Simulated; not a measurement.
Entries from a set of simulations; values are calculated unless marked as measured.

```xyz
16
Lattice="9.060 0.000 0.000 0.000 3.020 0.000 0.000 0.000 24.810" Properties=species:S:1:pos:R:3 subject="Simulated STM of V(100)-(3x1)-As, hollow site" method="plane-wave DFT, LDA, built-in PAW; Tersoff-Hamann images (and 3 further levels or steps)" program="unnamed code" settings_of_one_run="cutoff 420 eV, 8×20×1 k-mesh, Fermi-Dirac occupations, smearing width 0.05 eV, surface V(100)-(3x1)-As, hollow site, biases (-0.3, -1, -2, 0.3, 1, 2) V, heights (3, 5) Å, PAW set soft 2" cost="6 runs, 27 min in all on 4 threads of Arm Neoverse V2, shared host (the runs of this entry)" notes="This run has no spin polarisation, although V can carry a moment. The program’s warnings: xc potential rough in thin density. The in-plane cell was held at the value typed in, not relaxed. The main runs have no spin polarisation; a magnetic state could lie lower and would change these results. Spin-orbit coupling is left out." work_function="4.68 eV" filled_states_sample_bias_minus_0p3_v_setpoint_the_mean_density_at_3_a="corrugation 0.65 Å, highest over As" filled_states_sample_bias_minus_0p3_v_setpoint_the_mean_density_at_5_a="corrugation 0.30 Å, highest over As" filled_states_sample_bias_minus_1_v_setpoint_the_mean_density_at_3_a="corrugation 0.69 Å, highest over As" filled_states_sample_bias_minus_1_v_setpoint_the_mean_density_at_5_a="corrugation 0.37 Å, highest over As" filled_states_sample_bias_minus_2_v_setpoint_the_mean_density_at_3_a="corrugation 0.84 Å, highest over As" filled_states_sample_bias_minus_2_v_setpoint_the_mean_density_at_5_a="corrugation 0.46 Å, highest over As" empty_states_sample_bias_plus_0p3_v_setpoint_the_mean_density_at_3_a="corrugation 0.70 Å, highest over As" empty_states_sample_bias_plus_0p3_v_setpoint_the_mean_density_at_5_a="corrugation 0.35 Å, highest over As" empty_states_sample_bias_plus_1_v_setpoint_the_mean_density_at_3_a="corrugation 0.61 Å, highest over As" empty_states_sample_bias_plus_1_v_setpoint_the_mean_density_at_5_a="corrugation 0.32 Å, highest over As" empty_states_sample_bias_plus_2_v_setpoint_the_mean_density_at_3_a="corrugation 0.67 Å, highest over As" empty_states_sample_bias_plus_2_v_setpoint_the_mean_density_at_5_a="corrugation 0.42 Å, highest over As"
V     0.000    0.000    8.500
V     3.020    0.000    8.500
V     6.040    0.000    8.500
V     1.510    1.510   10.010
V     4.530    1.510   10.010
V     7.550    1.510   10.010
V     0.000    0.000   11.394
V     3.020    0.000   11.394
V     6.040    0.000   11.388
V     1.510    1.510   12.838
V     4.544    1.510   12.861
V     7.536    1.510   12.861
V    -0.059    0.000   14.198
V     3.079    0.000   14.198
V     6.040    0.000   14.041
As    1.510    1.510   15.407
```

[Logs are printed without paths, hosts, clocks, repeated set-up lines and the standing remarks that a program may print on its own settings, such as how far it seeks lower states.]

[Hosts, paths, dates, database ids (printed as entryN), source tags and the programs' standing remarks are cut or masked in the printed files.]
